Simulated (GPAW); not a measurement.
# 1T-HgBr2 monolayer: work function by functional and basis, part 2 of 2

Wanted: work functions and dipole of 1T-HgBr2 monolayer, with the cost of each level. Where a layer proves gapped, the work function hangs on where the smearing puts the Fermi level, and the band edges take its place.

GPAW 26.7.0; GPAW, PAW setups; layer in a repeated cell with vacuum, relaxation of atoms and in-plane cell (the session's first sound run).

So far, upper work function (eV): step 3 (the slab's potential, PBE, GPAW) 5.92; step 5 (self-consistent run: xc = "RPBE") 5.75; step 6 (self-consistent run: xc = "LDA") 6.23; step 7 (OptPBE vdW: xc = "optPBE-vdW", GPAW, PAW setups, GPAW) 6.16; step 8 (self-consistent run: xc = "vdW-DF2", GPAW, PAW setups, GPAW) 6.38.

## (9) Real-space grid: mode = "fd"

Level of this step: GPAW, PAW setups; slab in vacuum (GPAW).

A real-space grid is a second complete basis, so it checks the plane-wave result.

The input, run.py:

```python
import json
import numpy as np
from ase import Atoms
from gpaw import GPAW

slab = Atoms(
    ['Br', 'Hg', 'Br'],
    positions=[
        [2.07273, 1.19669, 7.00000],
        [-0.00000, -0.00000, 8.58559],
        [0.00000, 2.39339, 10.17117]],
    cell=[[4.14546, -0.0, 0.0], [-2.07273, 3.59007, 0.0], [0.0, 0.0, 17.1712]],
    pbc=[True, True, False])

slab.calc = GPAW(mode='fd', h=0.18, xc='PBE', kpts={'size': (9, 9, 1), 'gamma': True},
                 occupations={'name': 'fermi-dirac', 'width': 0.05}, nbands='160%',
                 convergence={'density': 1e-05}, maxiter=200,
                 poissonsolver={'dipolelayer': 'xy'},
                 symmetry={'tolerance': 1e-3}, txt='slab.txt')
result = {}
energy = slab.get_potential_energy()
fermi = slab.calc.get_fermi_level()
v = slab.calc.get_electrostatic_potential().mean((0, 1)) - fermi
n = slab.calc.get_pseudo_density().mean((0, 1))
L = slab.cell[2, 2]
z = np.arange(len(v)) * L / len(v)
low, high = slab.positions[:, 2].min(), slab.positions[:, 2].max()
below, above = np.interp([low - 4.8, high + 4.8], z, v)
slopes = [np.interp(x, z, np.gradient(v, z)) for x in (low - 4.8, high + 4.8)]
eps = np.array([[slab.calc.get_eigenvalues(k, s) for k in range(len(slab.calc.get_ibz_k_points()))]
                for s in range(slab.calc.get_number_of_spins())]) - fermi
top, bottom = eps[eps < 0].max(), eps[eps > 0].min()
dipole = slab.get_dipole_moment()[2]
print(f'energy {energy:.4f} eV, Fermi level {fermi:.4f} eV, dipole {dipole:.5f} e A')
print(f'potential 4.8 A off the faces, from the Fermi level: lower {below:.4f} eV, upper {above:.4f} eV')
print(f'slope of the potential there: lower {slopes[0]:.5f}, upper {slopes[1]:.5f} eV/A')
print(f'nearest levels on the mesh: {top:.4f} and {bottom:.4f} eV')
print('magnetic moment', round(slab.get_magnetic_moment(), 3))
result.update(energy=energy, fermi=fermi, dipole=dipole, below=below, above=above, slopes=slopes, edges=[top, bottom],
              z=z.tolist(), v=v.tolist(), n=n.tolist(), positions=slab.positions.tolist(),
              forces=slab.get_forces(apply_constraint=False).tolist(), moments=slab.get_magnetic_moments().tolist())
json.dump(result, open('result.json', 'w'))
```

Command:

```
OMP_NUM_THREADS=1 OPENBLAS_NUM_THREADS=1 python run.py
```

The program printed:

```text
energy -5.5774 eV, Fermi level -5.9429 eV, dipole -0.00029 e A
potential 4.8 A off the faces, from the Fermi level: lower 5.9410 eV, upper 5.9447 eV
slope of the potential there: lower -0.00004, upper 0.00004 eV/A
nearest levels on the mesh: -1.1083 and 1.0080 eV
magnetic moment 0.0
```

Wall time 2.8 min (1 thread of Arm Neoverse N1, shared host); peak memory 0.5 GiB.

Numbers from this step:

- dipole along the normal: -2.85e-4 e·Å
- levels nearest the Fermi level on the mesh: -1.108, 1.008 eV from the Fermi level
- upper work function: 5.945 eV
- lower work function: 5.941 eV
- upper ionisation energy: 7.053 eV

The highest filled level lies 1.11 eV under the Fermi level, so the ionisation energy from the upper face is 5.945 + 1.11 = 7.053 eV, against 7.054 eV in the base run.

## (10) Atomic orbitals: mode = "lcao"

Atom-centred orbitals end a few angstrom from the surface, which tests how much the density's tail matters.

Edit run.py of step 9 so:

```diff
@@ -14,4 +14,4 @@
 
-slab.calc = GPAW(mode='fd', h=0.18, xc='PBE', kpts={'size': (9, 9, 1), 'gamma': True},
-                 occupations={'name': 'fermi-dirac', 'width': 0.05}, nbands='160%',
+slab.calc = GPAW(mode='lcao', basis='dzp', h=0.18, xc='PBE', kpts={'size': (9, 9, 1), 'gamma': True},
+                 occupations={'name': 'fermi-dirac', 'width': 0.05}, nbands='120%',
                  convergence={'density': 1e-05}, maxiter=200,
```

The program printed:

```text
energy -4.0470 eV, Fermi level -5.7037 eV, dipole -0.00029 e A
potential 4.8 A off the faces, from the Fermi level: lower 5.7019 eV, upper 5.7056 eV
slope of the potential there: lower 0.00000, upper 0.00000 eV/A
nearest levels on the mesh: -1.2070 and 0.9748 eV
magnetic moment 0.0
```

Run time: 40 s. Hardware: 1 thread; peak memory 0.27 GiB.

Numbers from this step:

```yaml
dipole_along_the_normal: -2.86e-4 e·Å
levels_nearest_the_fermi_level_on_the_mesh: -1.207, 0.9748 eV from the Fermi level
upper_work_function: 5.706 eV
lower_work_function: 5.702 eV
upper_ionisation_energy: 6.913 eV
```

Electrostatic potential energy of an electron (without an applied field's), less the Fermi level, planar mean against z:

```tsv
z (Å)	electrostatic potential energy of an electron (without an applied field's), less the Fermi level, planar mean (eV)
0.0	5.70
0.5	5.70
1.0	5.70
1.5	5.70
2.0	5.70
2.5	5.70
3.0	5.70
3.5	5.70
4.0	5.70
4.5	5.70
5.0	5.67
5.5	5.45
6.0	4.19
6.5	-1.33
7.0	-9.09
7.5	-3.41
8.0	-3.35
8.5	-9.98
9.0	-5.74
9.5	-1.99
10.0	-8.19
10.5	-4.71
11.0	3.06
11.5	5.22
12.0	5.64
12.5	5.70
13.0	5.71
13.5	5.71
14.0	5.71
14.5	5.71
15.0	5.71
15.5	5.71
16.0	5.71
16.5	5.71
17.0	5.71
```

The highest filled level lies 1.21 eV under the Fermi level, so the ionisation energy from the upper face is 5.706 + 1.21 = 6.913 eV, against 7.054 eV in the base run.

## (11) Cost and result by level

Times are for 1 thread of Arm Neoverse N1, shared host. Results by setting:

```tsv
no.	run	upper ionisation energy (eV)	time	memory (GiB)
1	pw	7.054	50 s	0.2
2	revPBE	6.982	49 s	0.2
3	RPBE	6.993	50 s	0.2
4	LDA	7.249	47 s	0.2
5	optPBE vdW	7.276	67 s	0.37
6	vdW DF2	7.385	60 s	0.37
7	fd	7.053	2.8 min	0.5
8	lcao	6.913	40 s	0.27
```

## (12) Side by side

Results and costs are gathered.

This step: comparison of work functions, dipole and cost (GPAW 26.7.0).

Ladder, by row:

```tsv
step	code	work function, upper (eV)	work function, lower (eV)	dipole (e Å)	wall time (s)	peak memory (GiB)	threads
pw	GPAW	5.925	5.921	-3.10e-4	49.87	0.2	1
revPBE	GPAW	5.791	5.787	-3.10e-4	49.25	0.2	1
RPBE	GPAW	5.751	5.747	-3.09e-4	49.87	0.2	1
LDA	GPAW	6.232	6.229	-3.10e-4	46.75	0.2	1
optPBE-vdW	GPAW	6.162	6.158	-3.09e-4	67.4	0.37	1
vdW-DF2	GPAW	6.377	6.373	-3.10e-4	59.67	0.37	1
fd	GPAW	5.945	5.941	-2.85e-4	167.4	0.5	1
lcao	GPAW	5.706	5.702	-2.86e-4	39.97	0.27	1
```

## (13) Outcome

```json
{
  "work function, both faces (Fermi level placed in the gap by the smearing)": "5.92 eV",
  "ionisation energy from the upper face (highest filled level on the mesh)": "7.05 eV",
  "electron affinity from the upper face (lowest empty Kohn-Sham level on the mesh)": "4.94 eV",
  "dipole along the normal": "-3.1e-4 e Å"
}
```

In words: With plane waves and PBE the ionisation energy from the upper face is 7.05 eV and the Kohn-Sham electron affinity 4.94 eV. The levels nearest the Fermi level on the mesh lie 2.11 eV apart, so the slab is gapped there: the smearing puts the Fermi level inside the gap, and from either face the ionisation energy is the work function plus 1.1 eV. Both are Kohn-Sham levels on the mesh, and semilocal gaps are too small, so the affinity tends to come out too large and the ionisation energy too small. Work functions of a gapped slab move with the place of the Fermi level in the gap; over the runs without a planted fault the highest filled level on the mesh lies 6.91 (lcao) to 7.39 eV (vdW-DF2) under the upper vacuum level. The starting lattice was a guess from atomic radii; the relaxation moved it by 20 %. With elements this heavy, spin-orbit coupling can move band edges by tenths of an eV. The small printed dipole stands for a step of 3.8 meV from the lower to the upper face, and the probes find 3.7 meV; values this small are near the numerical noise of both. The layer's cell and atoms come from the relaxation; spin-orbit coupling and temperature are left out.

[Logs are printed without paths, hosts, clocks, repeated set-up lines and the standing remarks that a program may print on its own settings, such as how far it seeks lower states.]

[Hosts, paths, dates, database ids (printed as entryN), source tags and the programs' standing remarks are cut or masked in the printed files.]
